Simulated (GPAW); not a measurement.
Records of electronic-structure calculations.

```
STM contrast on H/Al(110)
1.0
     4.05000    0.00000    0.00000
     0.00000    2.86378    0.00000
     0.00000    0.00000   22.22756
Al H
5 1
Direct
  0.00000 0.00000 0.35991
  0.50000 0.50000 0.42433
  0.00000 0.00000 0.49143
  0.50000 0.50000 0.55069
  0.00000 0.00000 0.61955
  0.50000 0.50000 0.62946
# method: GPAW, PAW setups; slab in vacuum (and 1 further level or step)
# program: GPAW 26.7.0
# settings of one run: mode pw, cutoff 500 eV, PBE, k mesh (8, 11), fermi-dirac smearing, smearing width 0.1 eV, nbands 200, dipole on, probe 5.8 Å, height 4 Å, STM (-0.5, 0.5) V
# cost: 3 runs, 16 min in all on 1 thread of Arm Neoverse V2, shared host (the runs of this entry)
# notes: The in-plane lattice was kept as typed, which isn’t the functional’s own and leaves some strain; spin-orbit coupling and temperature are left out.
# work function, both faces: 4.17 eV
# dipole along the normal: 1.0e-4 e Å, near the numerical noise
# corrugation at -0.5 V: 0.0887 Å
# corrugation at 0.5 V: 0.275 Å
```

[Logs are printed without paths, hosts, clocks, repeated set-up lines and the standing remarks that a program may print on its own settings, such as how far it seeks lower states.]

[Hosts, paths, dates, database ids (printed as entryN), source tags and the programs' standing remarks are cut or masked in the printed files.]
